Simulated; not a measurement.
# LiGeF3 (model cell, started as cubic perovskite with Ge in the octahedra), mode at Γ of 308.1i cm⁻¹, pattern of space group no. 160: energy from the parent against largest atomic shift, fitted and tested on a withheld row

System: LiGeF3 (model cell, started as cubic perovskite with Ge in the octahedra), mode at Γ of 308.1i cm⁻¹, pattern of space group no. 160, 1 Li, 1 Ge and 3 F in the cell. Cell as run: a = 4.340, b = 4.340, c = 4.340 Å, angles 90.0, 90.0, 90.0°, 5 atoms. From the study “What LiGeF3 (model cell, started as cubic perovskite with Ge in the octahedra) distorts into”.

Method: DFT r2SCAN, scalar-relativistic, plane waves, PAW; PAW set soft_1. Settings shared by all rows: cutoff 500 eV. Each path keeps the symmetry of its pattern, so a lower phase may lie along a pattern not tried. The q mesh stands for a supercell only 8.7 Å across, so branches between the solved wavevectors are rough. The starting cell was built on a prototype and not taken from a measurement, so the phase need not exist.

The table, with one value held back:

| largest atomic shift (Å) | energy from the parent (meV/atom) |
| --- | --- |
| 0 | 0.0 |
| 0.04 | -3.4 |
| 0.08 | -12.8 |
| 0.14 | -35.1 |
| 0.22 | ? |
| 0.32 | -72.2 |
| 0.45 | 93.4 |

Fit the rows given and predict the energy from the parent at largest atomic shift = 0.22 Å.

**Law.** Measured from the parent, where it is zero, the energy is expanded in even powers of the amplitude, as for a mode whose two signs are alike. In symbols, E = c2 u² + c4 u⁴ + c6 u⁶, with energy from the parent in meV/atom.

**Fit.** Least squares on 5 rows gives c2 = -2068.75, c4 = 14160.1 and c6 = -8228.84.

| largest atomic shift (Å) | computed | fit | computed − fit |
| --- | --- | --- | --- |
| 0.04 | -3.4 | -3.27 | -0.13 |
| 0.08 | -12.8 | -12.66 | -0.14 |
| 0.14 | -35.1 | -35.17 | 0.07 |
| 0.32 | -72.2 | -72.20 | 0.00 |
| 0.45 | 93.4 | 93.40 | 0.00 |

The quadratic term is negative, so the parent is unstable along this mode; the fit's minimum lies at u = 0.28 Å, 79.1 meV/atom down.

**Prediction.** At largest atomic shift = 0.22 Å the law predicts -67.89 meV/atom. The computed value is -66.7 meV/atom, 1.19 above the prediction (1.8 % of it). The row lies between fitted rows, so this is an interpolation. The miss is 13 times the rms residual of the fit, 0.09.

Measured cost of this study's runs, whether or not they are used above (r2SCAN, LiGeF3, 5 atoms, cutoff 500 eV), all on 8 threads of AMD EPYC 7B13 (Zen 3), shared host:

| run | k-mesh | q-mesh | runs | wall time |
| --- | --- | --- | --- | --- |
| SCF | 4×4×4 | – | 1 | 1.9 s |
| cell relaxation | 6×6×6 | – | 1 | 3.6 s |
| cell relaxation | 8×8×8 | – | 1 | 2.7 s |
| DFPT phonons | 8×8×8 | – | 1 | 99 s |
| cell relaxation | 12×12×12 | – | 3 | 4.5 s to 3.8 min each |
| DFPT phonons | 12×12×12 | – | 1 | 3.5 min |
| DFPT phonons | 12×12×12 | 2×2×2 | 1 | 10 min |
| SCF | 12×12×12 | – | 15 | 2.4 to 38 s each |
| cell relaxation | 6×6×4 | – | 1 | 8.5 s |
| DFPT phonons | 6×6×4 | – | 1 | 2.9 min |

[Hosts, paths, dates, database ids (printed as entryN), source tags and the programs' standing remarks are cut or masked in the printed files.]
